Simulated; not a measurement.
# FeCo/AlN/Ag: conductance against the thickness of the layer, part 3 of 7

Aim: the conductance of FeCo/AlN/Ag junctions as the barrier thickens. The lower electrode is FeCo B2(001), the upper one Ag fcc(001); the barrier is AlN rock salt(001) (non-polar). In the first transport cell, after relaxation, the nearest pair of electrode and barrier is Co–N at 2.04 Å, along the normal, at the lower face and Ag–N at 2.59 Å, along the normal, at the upper one. All share a net of side 2.859 Å, which strains the lower electrode by +0.7 %, the upper one by -2.6 % and the barrier by -0.7 %, against typed lattice constants near PBE's. The first steps treat the bulk electrodes alone.

PBE DFT, plane waves, PAW files (the session's first sound run).

So far. Step 4 (Relaxing the interfaces): The largest force component on a free atom ends at 0.016 eV/Å. The work functions of the outer faces are 3.87 and 4.20 eV.

The structure was built from a prototype and need not be the compound's stable phase.

## 5. Transmission over a wide range of energy

This step: PBE DFT, plane waves, PAW files; ballistic transmission by layer matching between semi-infinite leads.

System of this step: FeCo/AlN/Ag. The cell holds 31 atoms: 8 Co, 7 Fe, 4 N, 4 Al and 8 Ag. Cell: a = 2.859 Å, b = 2.859 Å, c = 59.368 Å, α = 90.0°, β = 90.0°, γ = 90.0°. Regions: left electrode, 15 atoms (8 Co and 7 Fe); barrier, 8 atoms (4 N and 4 Al); right electrode, 8 atoms (8 Ag). Vacuum lies along c.

The relaxed core is set between ideal electrode layers (this cell holds 4 atomic planes between the electrodes; where that differs from the relaxed slab, whole periods were copied in or cut out without a new relaxation), which the solver continues as semi-infinite leads. A wide energy window on a coarse mesh (12×12) shows where the Fermi level lies against the barrier's bands; the projected density of states shows how far the metals' states reach in.

File input.yaml:

```yaml
crystal:
  lattice:
    - [2.859, 0.0, 0.0]
    - [0.0, 2.859, 0.0]
    - [0.0, 0.0, 59.367820409]
  atoms:
    - { symbol: Co, position: [0.5, 0.5, 0.1179089943], spin: 1.7 }
    - { symbol: Fe, position: [0.0, 0.0, 0.1417109499], spin: 2.4 }
    - { symbol: Co, position: [0.5, 0.5, 0.1655129054], spin: 1.7 }
    - { symbol: Fe, position: [0.0, 0.0, 0.1893148609], spin: 2.4 }
    - { symbol: Co, position: [0.5, 0.5, 0.2131168165], spin: 1.7 }
    - { symbol: Fe, position: [0.0, 0.0, 0.236918772], spin: 2.4 }
    - { symbol: Co, position: [0.5, 0.5, 0.2607207276], spin: 1.7 }
    - { symbol: Fe, position: [0.0, 0.0, 0.2845226831], spin: 2.4 }
    - { symbol: Co, position: [0.5, 0.5, 0.3083246386], spin: 1.7 }
    - { symbol: Fe, position: [0.0, 0.0, 0.3321265942], spin: 2.4 }
    - { symbol: Co, position: [0.5, 0.5, 0.3559285497], spin: 1.7 }
    - { symbol: Fe, position: [0.0, 0.0, 0.3797305053], spin: 2.4 }
    - { symbol: Co, position: [0.5, 0.5, 0.4035324608], spin: 1.7 }
    - { symbol: Fe, position: [0.0, 0.0, 0.4273344163], spin: 2.4 }
    - { symbol: Co, position: [0.5, 0.5, 0.4487220681], spin: 1.7 }
    - { symbol: "N", position: [0.5, 0.5, 0.4830251061] }
    - { symbol: Al, position: [0.0, 0.0, 0.4817906115] }
    - { symbol: "N", position: [0.0, 0.0, 0.5173161099] }
    - { symbol: Al, position: [0.5, 0.5, 0.5171155893] }
    - { symbol: "N", position: [0.5, 0.5, 0.5518750917] }
    - { symbol: Al, position: [0.0, 0.0, 0.5515859732] }
    - { symbol: "N", position: [0.0, 0.0, 0.5866791494] }
    - { symbol: Al, position: [0.5, 0.5, 0.5861175162] }
    - { symbol: Ag, position: [0.0, 0.0, 0.6303890747] }
    - { symbol: Ag, position: [0.5, 0.5, 0.6657650769] }
    - { symbol: Ag, position: [0.0, 0.0, 0.7018193984] }
    - { symbol: Ag, position: [0.5, 0.5, 0.7378737198] }
    - { symbol: Ag, position: [0.0, 0.0, 0.7739280413] }
    - { symbol: Ag, position: [0.5, 0.5, 0.8099823627] }
    - { symbol: Ag, position: [0.0, 0.0, 0.8460366842] }
    - { symbol: Ag, position: [0.5, 0.5, 0.8820910057] }
magnetization:
  spin_polarized: true
kpoints:
  mp_grid: { grid: [10, 10, 1] }
scf:
  occupations: { method: fermi_dirac, width: 0.1 }
  max_iter: 150
hamiltonian:
  xc: pbe
output:
  transmission:
    kmesh: [12, 12]
    e_range: [-3, 3]
    de: 0.1
    leads: [[6, 8], [27, 28]]
  dos: { projected: true, e_range: [-6, 5], de: 0.05 }
  write_potential: true
  write_density: true
  volumetric_format: npy
  elf: true
```

Command:

```bash
$ dft run input.yaml --threads 4 --pin off --max-ram 10240MiB --backend cpu --events-out ev --progress --plain --runs-dir out
```

Numbers of over 12 decimals in the logs are rounded to 6 here.

Output:

```text
[...]
Crystal: 31 atoms, lattice volume = 485.265 Å³
Basis set: ecut = 420 eV, 9515 PW (Γ)
Bands: 278, of which v1, the nominal top of the filled ones, is band 216 counted from 1 (215 counted from 0)
Symmetry: 8 space group operations
[...]
k-points: 21 of 100
[...]
Starting moments: Σ|m| = 30.4 μB on 15 of 31 sites
[...]
SCF iter   1: F=—  HF=-136796.411135 eV  |F-HF|=—  |Δ(HF+E_count)|=         —  Δρ=6.64e-2 (↑4.96e-2 ↓6.64e-2)  dr2=2.24e3  dr2_m=4.60e0  M=31.977 μB ∫|m|=32.508 μB  β_m=0.30  ethr=3.10e-3  ⟨swp⟩=7.5  Hψ=49554  notcnv=0  defer=412
[...]
SCF iter  16: F=-136790.284519 eV  HF=-136790.284519 eV  |F-HF|=9.81e-9  |Δ(HF+E_count)|=   1.92e-9  Δρ=1.32e-6 (↑4.08e-7 ↓1.32e-6)  dr2=1.23e-8  dr2_m=1.93e-9  M=33.103 μB ∫|m|=35.213 μB  ethr=1.05e-11  ⟨swp⟩=12.5  Hψ=58475  notcnv=0
SCF 1 converged in 16 iterations: F = -136790.284519 eV  dr2 = 1.23e-8
[...]
transmission: 300 of 2968 steps passed
transmission: 594 of 2968 steps passed
[...]
transmission: 2968 of 2968 steps passed
WARN: The output density's exchange-correlation potential varies sharply where the density is thin. Do not read a vacuum level from v_tot or v_xc, or from such a field of the output density. On a cell that repeats whose density bears no net charge and no dipole along the vacuum's axis use v_es (v_loc + v_h of the components); under efield.dipole_correction with no amplitude use v_es + v_field, which holds any externa [...]
SCF converged after 16 iterations
Magnetization: 33.1029 μB (232.5515 up, 199.4485 down)
Absolute magnetization: 35.2176 μB (∫|ρ↑−ρ↓|, with the PAW one-centre terms)
[...]
Per-site moments (μB) at R_I (Å): [(1.892250, 1.017438), (2.735524, 1.017438), (1.807085, 1.017438), (2.795334, 1.017438), (1.829571, 1.017438), (2.806063, 1.017438), (1.825551, 1.017438), (2.813829, 1.017438), (1.822126, 1.017438), (2.815406, 1.017438), (1.818095, 1.017438), (2.821652, 1.017438), (1.762520, 1.017438), (2.754267, 0.984759), (1.497173, 0.840055), (0.00728229, 0.834465), (-0.00595106, 0.834465), (-0.00 [...]
Free energy (F): -136790.284519 eV
[...]
Internal energy: -136789.873767 eV  (E = F + TS)
E sigma→0 (E₀):  -136790.079143 eV
Entropy (-TS):   -0.410752 eV (-13.250 meV/atom)
Fermi energy:    12.185998 eV
[...]
--- Band table (eV; the first three rows and the last of 42) ---
  k-point 0 ↑: bands = [... 212 lower, 10.3707, 10.3933, 10.4072, 10.4072, 10.5332, 10.5730, 10.5730, 10.5898, ... 58 higher]
  k-point 1 ↑: bands = [... 212 lower, 10.3460, 10.3884, 10.4328, 10.4590, 10.5061, 10.5851, 10.6192, 10.6816, ... 58 higher]
  k-point 2 ↑: bands = [... 212 lower, 10.3537, 10.3841, 10.4030, 10.4604, 10.4874, 10.5028, 10.5969, 10.6427, ... 58 higher]
  k-point 20 ↓: bands = [... 212 lower, 13.3206, 13.3206, 13.4061, 13.5785, 13.7077, 13.7245, 13.7286, 13.7422, ... 58 higher]
--- Transmission ---
  basis      : 69 plane waves across, 53 finite elements along
  points     : 28, standing for a mesh of 12 x 12
  energies   : 61 from -3.000000 to 3.000000 eV about the Fermi level, 0.100000 eV apart; the leads are filled to 0.000000 eV, and channels, transmission and decay are at 0.000000 eV
  crystal 0  : Fe1Co1, at the sites [6, 8], period 2.8261 Å, over 19.78 Å; its Hamiltonian steps by up to 25.2 meV: too much for a lead, lay more layers or, if its atoms are ordered, name the step of that order
    offset         : up to 0.0000 Å between an atom of the period and one for which it stands
    channels       : 1.076389e0 up, 7.291667e-1 down
    conductance    : none, the energies end too early or step too widely for 300 K: set another output.transmission.e_range or a lower de, or, where they end at an eighth of basis.ecutwfc, a higher one
    slowest decay  : 0.0114 /Å at (0.2500, 0.0833)
  crystal 1  : Ag1, at the sites [27, 28], period 2.1405 Å, over 14.98 Å; its Hamiltonian steps by up to 20.4 meV
[...]
channels       : 8.680556e-1 up, 8.680556e-1 down
[...]
slowest decay  : 0.0683 /Å at (0.5000, 0.1667)
  junction   : crystal 0 to crystal 1, 16.18 to 44.18 Å
    transmission   : 9.788235e-4 up, 1.769864e-4 down
[...]
```

Run time: 14 min. Hardware: 4 threads of Arm Neoverse V1, shared host; peak memory 7 GiB; 55 min of CPU time.

This step gave:

- free energy: -136790.2845 eV
- Fermi energy: 12.19 eV
- magnetization: 33.10 μB
- absolute magnetization: 35.22 μB
- level to which the leads are filled: 0 eV from the Fermi level
- transmission at the Fermi level, spin up: 9.79e-4
- transmission at the Fermi level, spin down: 1.77e-4
- potential step in the lower lead: 25.2 meV
- potential step in the upper lead: 20.4 meV

Each spin. Table of transmission, zone mean by energy, zero at the Fermi level:

| energy (eV) | transmission, up | transmission, down |
| --- | --- | --- |
| -3.00 | 0.191 | 0.0999 |
| -2.80 | 0.0778 | 0.114 |
| -2.70 | 0.0579 | 0.109 |
| -2.50 | 0.111 | 0.128 |
| -2.40 | 0.112 | 0.108 |
| -2.20 | 0.129 | 0.0713 |
| -2.00 | 0.107 | 0.0260 |
| -1.90 | 0.0611 | 0.0215 |
| -1.70 | 0.0244 | 0.0121 |
| -1.50 | 0.0163 | 0.0393 |
| -1.40 | 0.0179 | 0.00853 |
| -1.20 | 0.00536 | 0.00670 |
| -1.10 | 0.0275 | 0.00403 |
| -0.90 | 0.0246 | 0.00225 |
| -0.70 | 0.00395 | 0.00145 |
| -0.60 | 0.00212 | 0.00152 |
| -0.40 | 0.00143 | 2.2e-5 |
| -0.20 | 0.00104 | 5.3e-5 |
| -0.10 | 0.00104 | 1.4e-4 |
| 0.00 | 9.8e-4 | 1.8e-4 |
| 0.10 | 0.00113 | 2.1e-4 |
| 0.20 | 0.00121 | 3.2e-4 |
| 0.40 | 0.00143 | 6.0e-4 |
| 0.60 | 0.00158 | 6.4e-4 |
| 0.70 | 0.00176 | 4.0e-4 |
| 0.90 | 0.00199 | 4.8e-4 |
| 1.10 | 0.00222 | 0.00191 |
| 1.20 | 0.00170 | 0.00138 |
| 1.40 | 0.00162 | 9.9e-4 |
| 1.50 | 0.00178 | 8.9e-4 |
| 1.70 | 0.00473 | 5.3e-4 |
| 1.90 | 0.00821 | 0.00349 |
| 2.00 | 0.00912 | 0.00338 |
| 2.20 | 0.0125 | 0.00412 |
| 2.30 | 0.0142 | 0.00417 |
| 2.40 | 0.0140 | 0.00508 |
| 2.50 | 0.0108 | 0.0109 |
| 2.70 | 0.00671 | 0.00616 |
| 2.80 | 0.00649 | 0.00473 |
| 3.00 | 0.00816 | 0.00823 |

Each spin. Open channels, zone mean against energy, zero at the Fermi level:

| energy (eV) | lower lead, up | upper lead, up | lower lead, down | upper lead, down |
| --- | --- | --- | --- | --- |
| -3.00 | 1.90 | 1.85 | 1.08 | 1.85 |
| -2.80 | 1.68 | 0.549 | 0.771 | 0.549 |
| -2.50 | 1.57 | 0.535 | 0.667 | 0.535 |
| -2.30 | 1.29 | 0.535 | 1.42 | 0.535 |
| -2.00 | 2.62 | 0.535 | 2.27 | 0.535 |
| -1.80 | 2.53 | 0.590 | 2.44 | 0.590 |
| -1.60 | 2.35 | 0.701 | 2.58 | 0.701 |
| -1.30 | 2.46 | 0.701 | 2.28 | 0.701 |
| -1.10 | 2.10 | 0.757 | 1.03 | 0.757 |
| -0.80 | 1.39 | 0.757 | 1.03 | 0.757 |
| -0.60 | 0.861 | 0.812 | 0.333 | 0.812 |
| -0.40 | 0.896 | 0.812 | 0.25 | 0.812 |
| -0.10 | 1.13 | 0.868 | 0.660 | 0.868 |
| 0.00 | 1.08 | 0.868 | 0.729 | 0.868 |
| 0.10 | 1.10 | 0.868 | 1.09 | 0.868 |
| 0.40 | 1.22 | 0.896 | 2.28 | 0.896 |
| 0.60 | 1.16 | 0.951 | 2.72 | 0.951 |
| 0.80 | 1.24 | 0.951 | 2.01 | 0.951 |
| 1.10 | 1.35 | 0.944 | 1.60 | 0.944 |
| 1.30 | 1.30 | 0.944 | 1.98 | 0.944 |
| 1.60 | 1.19 | 0.944 | 1.24 | 0.944 |
| 1.80 | 1.19 | 0.861 | 0.778 | 0.861 |
| 2.00 | 1.22 | 0.931 | 0.778 | 0.931 |
| 2.30 | 1.24 | 0.764 | 0.965 | 0.764 |
| 2.50 | 1.19 | 0.792 | 1.13 | 0.792 |
| 2.80 | 1.19 | 0.764 | 1.24 | 0.764 |
| 3.00 | 1.08 | 0.819 | 1.30 | 0.819 |

Transmission over k1 and k2. At 0.0000 eV from the Fermi level, spin up; zeros and values more than six decades under the largest are shown at that floor.

log10 of the mean of each cell; the least values stand at a floor. Values, 12 rows by 12 columns:
```
-7.9 -7.9 -3.3 -3.4 -3.8 -2.6 -2.4 -2.6 -3.8 -3.4 -3.3 -7.9
-7.9 -3.3 -4.7 -3.6 -5.6 -2.9 -2.6 -2.9 -5.6 -3.6 -4.7 -3.3
-7.9 -3.4 -3.6 -4.2 -3.1 -7.9 -2.3 -7.9 -3.1 -4.2 -3.6 -3.4
-7.9 -3.8 -5.6 -3.1 -3.2 -3.7 -5.1 -3.7 -3.2 -3.1 -5.6 -3.8
-3.8 -2.6 -2.9 -7.9 -3.7 -2.6 -2.2 -2.6 -3.7 -7.9 -2.9 -2.6
-7.9 -2.4 -2.6 -2.3 -5.1 -2.2 -1.9 -2.2 -5.1 -2.3 -2.6 -2.4
-3.8 -2.6 -2.9 -7.9 -3.7 -2.6 -2.2 -2.6 -3.7 -7.9 -2.9 -2.6
-7.9 -3.8 -5.6 -3.1 -3.2 -3.7 -5.1 -3.7 -3.2 -3.1 -5.6 -3.8
-7.9 -3.4 -3.6 -4.2 -3.1 -7.9 -2.3 -7.9 -3.1 -4.2 -3.6 -3.4
-7.9 -3.3 -4.7 -3.6 -5.6 -2.9 -2.6 -2.9 -5.6 -3.6 -4.7 -3.3
-7.9 -7.9 -3.3 -3.4 -3.8 -2.6 -2.4 -2.6 -3.8 -3.4 -3.3 -7.9
-7.9 -7.9 -7.9 -7.9 -7.9 -3.8 -7.9 -3.8 -7.9 -7.9 -7.9 -7.9
```
Columns: k1 (b1) from -0.5 to 0.417; rows upwards: k2 (b2) from -0.5 to 0.417.

Open channels of the lower lead, spin up over k1 and k2. At 0.0000 eV from the Fermi level, spin up.

Values, 12 rows by 12 columns:
```
2.00 1.00 1.00 1.00 1.00 1.00 1.00 1.00 1.00 1.00 1.00 1.00
2.00 1.00 1.00 1.00 1.00 1.00 1.00 1.00 1.00 1.00 1.00 1.00
2.00 1.00 1.00 1.00 1.00 0.00 1.00 0.00 1.00 1.00 1.00 1.00
2.00 1.00 1.00 1.00 1.00 1.00 1.00 1.00 1.00 1.00 1.00 1.00
2.00 1.00 1.00 0.00 1.00 1.00 1.00 1.00 1.00 0.00 1.00 1.00
0.00 1.00 1.00 1.00 1.00 1.00 1.00 1.00 1.00 1.00 1.00 1.00
2.00 1.00 1.00 0.00 1.00 1.00 1.00 1.00 1.00 0.00 1.00 1.00
2.00 1.00 1.00 1.00 1.00 1.00 1.00 1.00 1.00 1.00 1.00 1.00
2.00 1.00 1.00 1.00 1.00 0.00 1.00 0.00 1.00 1.00 1.00 1.00
2.00 1.00 1.00 1.00 1.00 1.00 1.00 1.00 1.00 1.00 1.00 1.00
2.00 1.00 1.00 1.00 1.00 1.00 1.00 1.00 1.00 1.00 1.00 1.00
2.00 2.00 2.00 2.00 2.00 2.00 0.00 2.00 2.00 2.00 2.00 2.00
```
Columns: k1 (b1) from -0.5 to 0.417; rows upwards: k2 (b2) from -0.5 to 0.417.

Open channels of the upper lead, spin up over k1 and k2. At 0.0000 eV from the Fermi level, spin up.

Ten even steps from '0' (0.00) to '9' (2.00):
```
005555555550
055555555555
055555555555
055555555555
955555555555
055555555555
955555555555
055555555555
055555555555
055555555555
005555555550
000009090000
```
Columns: k1 (b1) from -0.5 to 0.417; rows upwards: k2 (b2) from -0.5 to 0.417.

Transmission over k1 and k2. At 0.0000 eV from the Fermi level, spin dn.

Values in units of 1e-3, 12 rows by 12 columns:
```
0.0 0.0 0.0 0.0 0.0 0.8 1.1 0.8 0.0 0.0 0.0 0.0
0.0 0.0 0.0 0.0 0.1 0.2 0.5 0.2 0.1 0.0 0.0 0.0
0.0 0.0 0.0 0.0 0.0 0.0 0.0 0.0 0.0 0.0 0.0 0.0
0.0 0.0 0.1 0.0 0.0 0.1 0.5 0.1 0.0 0.0 0.1 0.0
1.1 0.8 0.2 0.0 0.1 0.0 0.7 0.0 0.1 0.0 0.2 0.8
0.0 1.1 0.5 0.0 0.5 0.7 0.0 0.7 0.5 0.0 0.5 1.1
1.1 0.8 0.2 0.0 0.1 0.0 0.7 0.0 0.1 0.0 0.2 0.8
0.0 0.0 0.1 0.0 0.0 0.1 0.5 0.1 0.0 0.0 0.1 0.0
0.0 0.0 0.0 0.0 0.0 0.0 0.0 0.0 0.0 0.0 0.0 0.0
0.0 0.0 0.0 0.0 0.1 0.2 0.5 0.2 0.1 0.0 0.0 0.0
0.0 0.0 0.0 0.0 0.0 0.8 1.1 0.8 0.0 0.0 0.0 0.0
0.0 0.0 0.0 0.0 0.0 1.1 0.0 1.1 0.0 0.0 0.0 0.0
```
Columns: k1 (b1) from -0.5 to 0.417; rows upwards: k2 (b2) from -0.5 to 0.417.

Open channels of the lower lead, spin down over k1 and k2. At 0.0000 eV from the Fermi level, spin dn.

Ten even steps from '_' (0.00) to '@' (3.00):
```
________--**@@**--______
________----------______
________________________
------____------____----
****--__--******--__--**
@@@@--__--**@@**--__--@@
****--__--******--__--**
------____------____----
________________________
________----------______
________--**@@**--______
________--**@@**--______
```
Columns: k1 (b1) from -0.5 to 0.417; rows upwards: k2 (b2) from -0.5 to 0.417.

Spin density in the ca plane at fractional y = 0.500, with atoms of Co and N and Al and Ag within 0.2 Å of it.

Ten even steps from '0' (-9.17 × 1e-3 e/Å³) to '9' (6.73 × 1e-3 e/Å³), each cell a mean:
```
56655555555555555555555555555555555555555555
67656665555555555555555555555555555555555555
39878765555555555555555555555555555555555555
08999865555655665555556665555555555555555555
19989865555555555555555555555555555555555555
58766765555555555555555555555555555555555555
57655665555555555555555555555555555555555555
56555555555555555555555555555555555555555555
```
Columns run along c (16.0 Å, from fractional 0.47 to 0.74 of the cell), rows up along a (2.9 Å). Atoms in or near the plane, at fractional coordinates: N at (0.48, 0.50), Al at (0.52, 0.50), N at (0.55, 0.50), Al at (0.59, 0.50), Ag at (0.67, 0.50), Ag at (0.74, 0.50).

Valence density in the ca plane at fractional y = 0.500, with atoms of Co and N and Al and Ag within 0.2 Å of it. It is the smooth field of the valence electrons, not physical close to the nuclei.

Ten steps, logarithmic in the rise over the least value, from '0' (0 e/Å³) to '9' (37 e/Å³), each cell a mean:
```
01100000111000011000001000000000011000000000
22211001222100112210122210000001122100000000
57631012576211147641234321000001344210000000
79851013798311269952245421000012454310000000
68841013797311258852244421000012344310000000
34421001354111134421123210000001233210000000
11110001111100111100011100000000111000000000
00000000000000000000000000000000000000000000
```
Columns run along c (16.0 Å, from fractional 0.35 to 0.62 of the cell), rows up along a (2.9 Å). Atoms in or near the plane, at fractional coordinates: Co at (0.36, 0.50), Co at (0.40, 0.50), Co at (0.45, 0.50), N at (0.48, 0.50), Al at (0.52, 0.50), N at (0.55, 0.50), Al at (0.59, 0.50).

ELF of down spins in the ca plane at fractional y = 0.500, with atoms of Co and N and Al and Ag within 0.2 Å of it. It is the smooth field of the valence electrons, not physical close to the nuclei.

Ten even steps from '0' (0.01) to '9' (0.96), each cell a mean:
```
44432344444323444432221233210121101343101121
54211124442111244311112577741111125777521111
43146413421563133146512777873000157767751000
42179812412996133169823742785000178625871000
42169612412785133158723764785000168746861000
53223213431232244223212678752000136888631001
44321134443112344421111356521111113565311122
34444454344444433444421112100111100121001121
```
Columns run along c (16.0 Å, from fractional 0.33 to 0.60 of the cell), rows up along a (2.9 Å). Atoms in or near the plane, at fractional coordinates: Co at (0.36, 0.50), Co at (0.40, 0.50), Co at (0.45, 0.50), N at (0.48, 0.50), Al at (0.52, 0.50), N at (0.55, 0.50), Al at (0.59, 0.50).

At the Fermi level the transmission is 9.8e-4 (up) and 1.8e-4 (down), as a zone mean for one spin on this coarse mesh. At the Fermi level the layers of this cell's barrier hold from 0.011 to 0.079 states an eV and atom. In the worse lead the potential repeats within 25.2 meV, which the program flags as too much for a lead, so G carries that doubt.

[end of part 3 of 7]

[Logs are printed without paths, hosts, clocks, repeated set-up lines and the standing remarks that a program may print on its own settings, such as how far it seeks lower states.]

[Hosts, paths, dates, database ids (printed as entryN), source tags and the programs' standing remarks are cut or masked in the printed files.]
